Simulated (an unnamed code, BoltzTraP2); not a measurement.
# Carriers in Al2SbP (invented, CuAu-ordered zincblende type)

Wanted: the gap, valleys, effective masses and constant-relaxation-time transport of Al2SbP (invented, CuAu-ordered zincblende type).

Main program and level: unnamed code; DFT LDA, scalar-relativistic, plane waves, PAW.

This is a report of a sequence of runs, with most program output left out.

## (1) Starting point

It takes space group P-4m2 (No. 115, tetragonal). The conventional cell has a = 4.033 Å, b = 4.033 Å, c = 5.704 Å, α = 90.00°, β = 90.00°, γ = 90.00°. P has 4 Al at 2.47 Å nearest. Nearest to Sb lie 4 Al at 2.47 Å. Al has 2 P at 2.47 Å and 2 Sb at 2.47 Å nearest. Farther neighbours are not listed.

## (2) A first look on a coarse mesh

A coarse mesh with broad smearing shows cheaply whether there is a gap and how far the cell is from rest. The later settings follow from it.

File input.yaml:

```yaml
crystal:
  lattice:
    - [4.03349, 0.0, 0.0]
    - [0.0, 4.03349, 0.0]
    - [0.0, 0.0, 5.70422]
  atoms:
    - { symbol: P, position: [0.0, 0.0, 0.0] }
    - { symbol: Sb, position: [0.5, 0.5, 0.5] }
    - { symbol: Al, position: [0.0, 0.5, 0.25] }
    - { symbol: Al, position: [0.5, 0.0, 0.75] }
kpoints:
  mp_grid: { grid: [4, 4, 4] }
hamiltonian:
  xc: lda
scf:
  occupations: { method: gaussian, width: 0.1 }
output:
  forces: true
  stress: true
  eigenvalues: true
```

Command:

```bash
> dft run input.yaml --threads 2 --pin off --max-ram 5120MiB --backend cpu --events-out ev --progress --plain --runs-dir out
```

Elapsed: 1.2 s, on 2 threads of Intel Xeon Platinum 8375C at 2.90GHz (Ice Lake), shared host; peak memory 0.37 GiB.

A gap read on the k-mesh alone can miss the band edges.

This step gave:

| Item | Value |
| --- | --- |
| free energy | -8088.2735 eV |
| pressure | 4.165 GPa |
| energy per atom | -2022.0684 eV |
| volume per atom | 23.20 Å³ |
| VBM k | 0, 0, 0 |
| CBM k | -0.5, -0.5, 0 |
| gap on the ground-state mesh | 0.8867 eV |
| direct gap on the ground-state mesh | 1.099 eV |

Force by atom:

| atom | x (eV/Å) | y (eV/Å) | z (eV/Å) | size |
| --- | --- | --- | --- | --- |
| P1 | 0.00 | 0.00 | 0.00 | 0.00 |
| Sb2 | 0.00 | 0.00 | 0.00 | 0.00 |
| Al3 | 0.00 | 0.00 | -2.39 | 2.39 |
| Al4 | 0.00 | 0.00 | 2.39 | 2.39 |

The cell starts compressed (4.2 GPa), and the mesh shows a gap of 0.89 eV.

## (3) Rough relaxation

The start is far from rest, so a rough relaxation on the coarse mesh comes first.

input.yaml, as its differences from that of step 2:

```diff
@@ -11,3 +11,3 @@
 kpoints:
-  mp_grid: { grid: [4, 4, 4] }
+  mp_grid: { grid: [6, 6, 4] }
 hamiltonian:
@@ -20 +20,6 @@
   eigenvalues: true
+relax:
+  adjacent_minimum: "off"
+  f_tol: 0.05
+  max_steps: 80
+  cell: { stress_tol: 0.5 }
```

Elapsed: 8.9 s, on 2 threads; peak memory 0.41 GiB.

The steps of the relaxation:

| step | energy less that of the first step (eV) | largest force component (eV/Å) | pressure (GPa) | volume (Å³) |
| --- | --- | --- | --- | --- |
| 1 | 0.0000 | 2.3960 | 4.04 | 92.80 |
| 2 | -0.3843 | 0.4794 | -0.98 | 96.93 |
| 3 | -0.4051 | 0.0409 | -0.25 | 96.07 |
| 4* | -0.4060 | 0.0407 | -0.23 | 96.07 |

Relaxation steps marked * repeat the geometry before them on a plane-wave basis chosen anew for their cell, so energy and pressure can jump there.

The run keeps the 8 symmetry operations that it works with, so distortions that break them were not tested.

| conventional cell, symmetrised | before | after | change |
| --- | --- | --- | --- |
| a (Å) | 4.033 | 4.089 | +1.4 % |
| b (Å) | 4.033 | 4.089 | +1.4 % |
| c (Å) | 5.704 | 5.746 | +0.7 % |
| volume (Å³/atom) | 23.20 | 24.02 | +3.5 % |

The atoms that moved most (Å, as changes of fractional coordinates times the final cell):

| atom | dx | dy | dz | length |
| --- | --- | --- | --- | --- |
| Al4 | 0.000 | 0.000 | 0.163 | 0.163 |
| Al3 | 0.000 | 0.000 | -0.163 | 0.163 |

The relaxed structure:

```xyz
4
Lattice="4.0890 0.0000 0.0000 0.0000 4.0890 0.0000 0.0000 0.0000 5.7458" Properties=species:S:1:pos:R:3 pbc="T T T"
P     0.0000    0.0000    0.0000
Sb    2.0445    2.0445    2.8729
Al    0.0000    2.0445    1.2729
Al    2.0445    0.0000    4.4728
```

Numbers from this step:

| Item | Value |
| --- | --- |
| free energy | -8088.7590 eV |
| pressure | -0.2330 GPa |
| energy per atom | -2022.1898 eV |
| volume per atom | 24.02 Å³ |
| CBM k | 0, 0, 0 |
| gap on the ground-state mesh | 0.5426 eV |
| direct gap on the ground-state mesh | 0.5426 eV |

The relaxation ends with a largest force component of 0.041 eV/Å and a pressure of -0.23 GPa.

## (4) Relaxation

Gaps and masses hang on the geometry, which is therefore relaxed at this level first.

File input.yaml:

```yaml
crystal:
  lattice:
    - [4.0889801576, 0.0, 0.0]
    - [0.0, 4.0889801576, 0.0]
    - [0.0, 0.0, 5.7457819949]
  atoms:
    - { symbol: P, position: [0.0, 0.0, 0.0] }
    - { symbol: Sb, position: [0.5, 0.5, 0.5] }
    - { symbol: Al, position: [0.0, 0.5, 0.2215444381] }
    - { symbol: Al, position: [0.5, 0.0, 0.7784555619] }
kpoints:
  mp_grid: { grid: [10, 10, 6] }
hamiltonian:
  xc: lda
scf:
  occupations: { method: gaussian, width: 0.02 }
output:
  forces: true
  stress: true
  eigenvalues: true
  write_density: true
  write_potential: true
  elf: true
  volumetric_format: npy
relax:
  adjacent_minimum: "off"
  f_tol: 0.005
  max_steps: 80
  cell: { stress_tol: 0.05 }
```

It took 30 s on 2 threads; peak memory 0.5 GiB.

Step by step:

| step | energy less that of the first step (eV) | largest force component (eV/Å) | pressure (GPa) | volume (Å³) |
| --- | --- | --- | --- | --- |
| 1 | 0.0000 | 0.0369 | -0.24 | 96.07 |
| 2 | -0.0013 | 0.0405 | 0.08 | 95.66 |
| 3 | -0.0014 | 0.0052 | 0.00 | 95.75 |
| 4 | -0.0014 | 0.0002 | 0.00 | 95.76 |
| 5* | -0.0013 | 0.0002 | 0.00 | 95.76 |

Relaxation steps marked * repeat the geometry before them on a plane-wave basis chosen anew for their cell, so energy and pressure can jump there.

The run keeps the 8 symmetry operations that it works with, so distortions that break them were not tested.

| conventional cell, symmetrised | before | after | change |
| --- | --- | --- | --- |
| a (Å) | 4.089 | 4.071 | -0.4 % |
| b (Å) | 4.089 | 4.071 | -0.4 % |
| c (Å) | 5.746 | 5.777 | +0.6 % |
| volume (Å³/atom) | 24.02 | 23.94 | -0.3 % |

The relaxed structure:

```cif
data_structure
_symmetry_space_group_name_H-M 'P 1'
_symmetry_Int_Tables_number 1
_cell_length_a 4.0712
_cell_length_b 4.0712
_cell_length_c 5.7774
_cell_angle_alpha 90.000
_cell_angle_beta 90.000
_cell_angle_gamma 90.000
_cell_volume 95.76
loop_
_atom_site_label
_atom_site_type_symbol
_atom_site_fract_x
_atom_site_fract_y
_atom_site_fract_z
_atom_site_occupancy
P1 P 0.00000 0.00000 0.00000 1
Sb2 Sb 0.50000 0.50000 0.50000 1
Al3 Al 0.00000 0.50000 0.22216 1
Al4 Al 0.50000 0.00000 0.77784 1
```

This step gave:

| Property | Result |
| --- | --- |
| free energy | -8088.7704 eV |
| pressure | 9.77e-4 GPa |
| energy per atom | -2022.1926 eV |
| volume per atom | 23.94 Å³ |
| CBM k | -0.5, -0.5, 0 |
| gap on the ground-state mesh | 0.5469 eV |
| direct gap on the ground-state mesh | 0.5582 eV |

Valence density in the ac plane at fractional y = 0.000, with atoms of P and Al within 0.2 Å of it. It is the smooth field of the valence electrons, not physical close to the nuclei.

Ten even steps from '_' (0.02 e/Å³) to '@' (0.77 e/Å³), each cell a mean:
```
--**@@%%==--::..::--++%%@@++
##@@@@##++--::..::--++##@@%%
####**++==::..__..--==++**##
----------..______::--------
......::::..______..::::....
______..................____
________....::::::....______
________....::::....________
__________..........________
______________..____________
____________________________
____________________________
____________________________
....______________________..
::::..________________....::
**++--..____________..::==++
%%##++--..__________::--**%%
==**##++::..______..--**##++
__==%%**--::......::==####::
```
Columns run along a (4.1 Å), rows up along c (5.8 Å). Atoms in or near the plane, at fractional coordinates: P at (0.00, 0.00), Al at (0.50, 0.78).

Electrostatic potential energy in the ac plane at fractional y = 0.000, with atoms of P and Al within 0.2 Å of it. With pseudopotentials it is smooth inside the atoms' cores, unlike the true potential.

Values in eV, 19 rows by 14 columns, each cell a mean:
```
-56 -53 -25  -3   3   2  -1  -2   1   3   2  -7 -39 -55
-43 -33 -10   0   1  -5 -11 -11  -9  -3   2  -1 -19 -37
 -7  -4   2   2  -5 -12  -9  -7 -11 -11  -1   3   0  -5
  5   5   5   2  -9 -11  -1   2  -5 -12  -4   3   6   5
  9   8   7   3  -8 -12  -2   1  -6 -12  -4   4   8   9
 10   9   8   5  -4 -11 -10  -9 -12 -10   0   5   8   9
 10  10   9   7   2  -3  -8  -9  -7  -2   4   7   9  10
 10  10   9   8   6   4   2   1   3   5   7   9  10  10
 10  10  10   9   9   8   7   7   7   8   9  10  10  10
 10  10  10  10  10   9   9   9   9   9  10  10  10  10
 10  10  10  10  10  10  10  10  10  10  10  10  10  10
 10  10  10  10  10  10  10  10  10  10  10  10  10  10
 10  10  10  10  10  10  10  10  10  10  10  10  10  10
  9   9  10  10  10  10  10  10  10  10  10  10   9   9
  7   7   8   9  10  10  10  10  10  10  10   9   8   7
 -2   0   5   7   9  10  10  10  10  10   9   7   3  -1
-28 -20  -4   4   8   9  10  10  10   9   7   3 -10 -23
-56 -50 -22  -2   6   8   8   8   8   8   4  -5 -35 -53
-56 -56 -32  -5   5   7   6   6   6   6   3 -10 -45 -56
```
Columns run along a (4.1 Å; values clipped at the 3rd and 97th percentile), rows up along c (5.8 Å). Atoms in or near the plane, at fractional coordinates: P at (0.00, 0.00), Al at (0.50, 0.78).

ELF in the ac plane at fractional y = 0.000, with atoms of P and Al within 0.2 Å of it. It is the smooth field of the valence electrons, not physical close to the nuclei.

Ten even steps from '0' (0.01) to '9' (0.93), each cell a mean:
```
03999853689972
57999842699996
89999600279999
88887202038888
55553012014555
22232100012322
00113333332100
00012344432100
00012233321000
00001122210000
00000011100000
00000000000000
11000000000001
43210000000123
76431000001356
88752100013578
77764200125777
12676421257751
00688632478840
```
Columns run along a (4.1 Å), rows up along c (5.8 Å). Atoms in or near the plane, at fractional coordinates: P at (0.00, 0.00), Al at (0.50, 0.78).

## (5) Tighter thresholds

The runs that follow take small differences, which need a base closer to rest than an ordinary relaxation gives.

File input.yaml:

```yaml
crystal:
  lattice:
    - [4.071157436, 0.0, 0.0]
    - [0.0, 4.071157436, 0.0]
    - [0.0, 0.0, 5.7774492879]
  atoms:
    - { symbol: P, position: [0.0, 0.0, 0.0] }
    - { symbol: Sb, position: [0.5, 0.5, 0.5] }
    - { symbol: Al, position: [0.0, 0.5, 0.2221580228] }
    - { symbol: Al, position: [0.5, 0.0, 0.7778419772] }
kpoints:
  mp_grid: { grid: [10, 10, 6] }
hamiltonian:
  xc: lda
scf:
  occupations: { method: fixed }
output:
  forces: true
  stress: true
  eigenvalues: true
relax:
  adjacent_minimum: "off"
  f_tol: 0.001
  max_steps: 60
  cell: { stress_tol: 0.01 }
```

Wall time 12 s (2 threads); peak memory 0.49 GiB.

Little changed from the start: no atom moved by 0.005 Å and no cell edge by 0.1 %.

Numbers from this step:

- pressure: 9.75e-4 GPa

## (6) Band mesh and path

A mesh of 14×14×10 points at fixed density shows where the extrema lie and feeds the interpolation.

input.yaml, the sections that differ from step 5:

```yaml
kpoints:
  mp_grid: { grid: [10, 10, 6] }
  band_path:
    path:
      - [[0.0, 0.0, 0.0], [0.0, 0.5, 0.0], [0.5, 0.5, 0.0], [0.0, 0.0, 0.0], [0.0, 0.0, 0.5], [0.0, 0.5, 0.5], [0.5, 0.5, 0.5], [0.0, 0.0, 0.5]]
      - [[0.0, 0.5, 0.0], [0.0, 0.5, 0.5]]
      - [[0.5, 0.5, 0.0], [0.5, 0.5, 0.5]]
    npoints: 8
scf:
  occupations: { method: gaussian, width: 0.01 }
  n_extra_bands: 10
output:
  eigenvalues: true
  boltztrap: { nscf_kmesh: [14, 14, 10] }
checkpoint:
  read: start.run
  write: ck
  compress: false
  write_wavefunctions: false
  write_every: 100000
# crystal, hamiltonian: as in step 5
# relax: removed
```

Run time: 18 s. Hardware: 2 threads; peak memory 0.55 GiB.

The electronic bands at the labelled points (eV, zero at the Fermi level of the run; v1 is the highest filled band, c1 the lowest empty one):

| point | v4 | v3 | v2 | v1 | c1 | c2 | c3 | c4 |
| --- | --- | --- | --- | --- | --- | --- | --- | --- |
| Γ | -3.01 | -0.59 | -0.27 | -0.27 | 0.28 | 1.11 | 2.26 | 3.26 |
| halfway | -2.71 | -2.71 | -1.66 | -0.38 | 1.09 | 3.02 | 3.37 | 3.60 |
| X | -3.46 | -3.44 | -2.29 | -0.67 | 1.89 | 3.02 | 4.48 | 4.69 |
| halfway | -3.24 | -3.10 | -2.93 | -2.20 | 1.68 | 2.06 | 2.75 | 2.93 |
| M | -3.00 | -2.73 | -2.73 | -2.46 | 0.27 | 1.11 | 1.27 | 1.27 |
| halfway | -3.88 | -3.01 | -1.93 | -1.79 | 1.62 | 2.48 | 3.74 | 4.21 |
| Γ | -3.01 | -0.59 | -0.27 | -0.27 | 0.28 | 1.11 | 2.26 | 3.26 |
| halfway | -2.87 | -1.88 | -0.73 | -0.73 | 0.77 | 1.43 | 2.85 | 3.36 |
| Z | -2.68 | -2.68 | -1.17 | -1.17 | 1.29 | 1.47 | 3.08 | 3.36 |
| halfway | -2.48 | -2.14 | -1.68 | -0.87 | 1.67 | 2.73 | 3.44 | 3.74 |
| R | -2.25 | -1.45 | -1.38 | -0.51 | 0.91 | 1.82 | 3.35 | 3.36 |
| halfway | -3.75 | -2.76 | -2.17 | -2.12 | 2.60 | 2.74 | 3.40 | 3.40 |
| A | -3.71 | -3.71 | -3.44 | -3.43 | 3.45 | 3.57 | 4.47 | 4.47 |
| halfway | -3.77 | -3.10 | -1.67 | -1.26 | 2.29 | 2.63 | 4.21 | 4.24 |
| Z | -2.68 | -2.68 | -1.17 | -1.17 | 1.29 | 1.47 | 3.08 | 3.36 |
| jump to X | -3.46 | -3.44 | -2.29 | -0.67 | 1.89 | 3.02 | 4.48 | 4.69 |
| halfway | -2.44 | -2.40 | -2.27 | -0.59 | 1.62 | 2.74 | 3.53 | 3.74 |
| R | -2.25 | -1.45 | -1.38 | -0.51 | 0.91 | 1.82 | 3.35 | 3.36 |
| jump to M | -3.00 | -2.73 | -2.73 | -2.46 | 0.27 | 1.11 | 1.27 | 1.27 |
| halfway | -3.25 | -3.25 | -3.24 | -3.03 | 1.54 | 1.97 | 2.35 | 2.35 |
| A | -3.71 | -3.71 | -3.44 | -3.43 | 3.45 | 3.57 | 4.47 | 4.47 |

On this path the gap is indirect, 0.55 eV, with the valence top at Γ and the conduction bottom at M. The least direct gap is 0.56 eV.

## (7) Curvature at the band edges

The curvature is taken from levels at small steps around each extremum, in 13 directions and at two step lengths.

input.yaml, the sections that differ from step 6:

```yaml
kpoints:
  mp_grid: { grid: [10, 10, 6] }
output:
  eigenvalues: true
  eigenstates:
    kpoints:
      - [-0.5, -0.5, 0.0]
      - [-0.494816441, -0.5, 0.0]
      - [-0.5, -0.494816441, 0.0]
      - [-0.5, -0.5, 0.007356077]
      - [-0.496334671, -0.496334671, 0.0]
      - [-0.496334671, -0.503665329, 0.0]
      - [-0.496334671, -0.5, 0.005201532]
      - [-0.496334671, -0.5, -0.005201532]
      [... 257 more points cut here ...]
# crystal, hamiltonian, scf, checkpoint: as in step 6
```

Elapsed: 19 s, on 2 threads; peak memory 0.59 GiB; 38 s of CPU time.

This step gave:

```
gap                             : 0.5469 eV
least direct gap at the extrema : 0.5582 eV
```

Principal masses from central differences at 0.008 and 0.03 1/Å; none where several bands meet, where no mass tensor could be fitted or where the gap at the point is too small for a parabola. Band extrema:

| band | point | k1 | k2 | k3 | valleys in the zone | degeneracy | E - E_VBM (eV) | direct gap there (eV) | m1 (m_e) | m2 (m_e) | m3 (m_e) | DOS mass of one valley (m_e) | conductivity mass (m_e) | non-parabolicity (1/eV) |
| --- | --- | --- | --- | --- | --- | --- | --- | --- | --- | --- | --- | --- | --- | --- |
| conduction | M | -0.5 | -0.5 | 0 | 1 | 1 | 0.5469 | 2.736 | 0.173 | 0.34 | 0.34 | 0.272 | 0.258 | - |
| conduction | Γ | 0 | 0 | 0 | 1 | 1 | 0.5582 | 0.5582 | 0.21 | 0.21 | 0.211 | 0.21 | 0.21 | - |
| conduction | R | 0 | -0.5 | -0.5 | 2 | 1 | 1.187 | 1.423 | 0.155 | 0.218 | 0.333 | 0.224 | 0.214 | - |
| valence | Γ | 0 | 0 | 0 | 1 | 2 | 0 | 0.5582 | - | - | - | - | - | - |
| valence | R | 0 | -0.5 | -0.5 | 2 | 1 | -0.2358 | 1.423 | 0.105 | 1.1 | 2.59 | 0.669 | 0.278 | 0.76 |

Cartesian directions of the cell. Directional masses, by row:

| band | point | branch from the edge | offset from the edge (eV) | m along 100 (m_e) | m along 010 (m_e) | m along 001 (m_e) | m along 110 (m_e) | m along 101 (m_e) | m along 011 (m_e) | m along 111 (m_e) |
| --- | --- | --- | --- | --- | --- | --- | --- | --- | --- | --- |
| conduction | M | 1 | 0 | 0.34 | 0.34 | 0.173 | 0.34 | 0.23 | 0.23 | 0.258 |
| conduction | Γ | 1 | 0 | 0.21 | 0.21 | 0.21 | 0.21 | 0.21 | 0.21 | 0.21 |
| conduction | R | 1 | 0 | 0.155 | 0.332 | 0.218 | 0.212 | 0.181 | 0.264 | 0.214 |
| valence | Γ | 1 | 0 | 8.04 | 8.04 | 0.462 | 0.342 | 0.876 | 0.876 | 0.374 |
| valence | Γ | 2 | 0 | 0.0969 | 0.0969 | 0.462 | 0.133 | 0.161 | 0.161 | 0.175 |
| valence | R | 1 | 0 | 0.105 | 1.1 | 2.55 | 0.192 | 0.202 | 1.55 | 0.278 |

The band alignment (eV, zero at the valence-band maximum):

|  | energy (eV) |
| --- | --- |
| conduction M | 0.55 |
| conduction Γ | 0.56 |
| conduction R | 1.19 |
| valence Γ | 0.00 |
| valence Γ | 0.00 |
| valence R | -0.24 |

The refined gap is 0.547 eV, within a few meV of the value on the ground-state mesh. Spin–orbit coupling is left out, and with these heavy atoms it can move the edges and change the masses.

[end of part 1 of 2]

[Launcher and loader lines and one remark on files are left out of these logs.]

[Logs are printed without paths, hosts, clocks, repeated set-up lines and the standing remarks that a program may print on its own settings, such as how far it seeks lower states.]

[Hosts, paths, dates, database ids (printed as entryN), source tags and the programs' standing remarks are cut or masked in the printed files.]
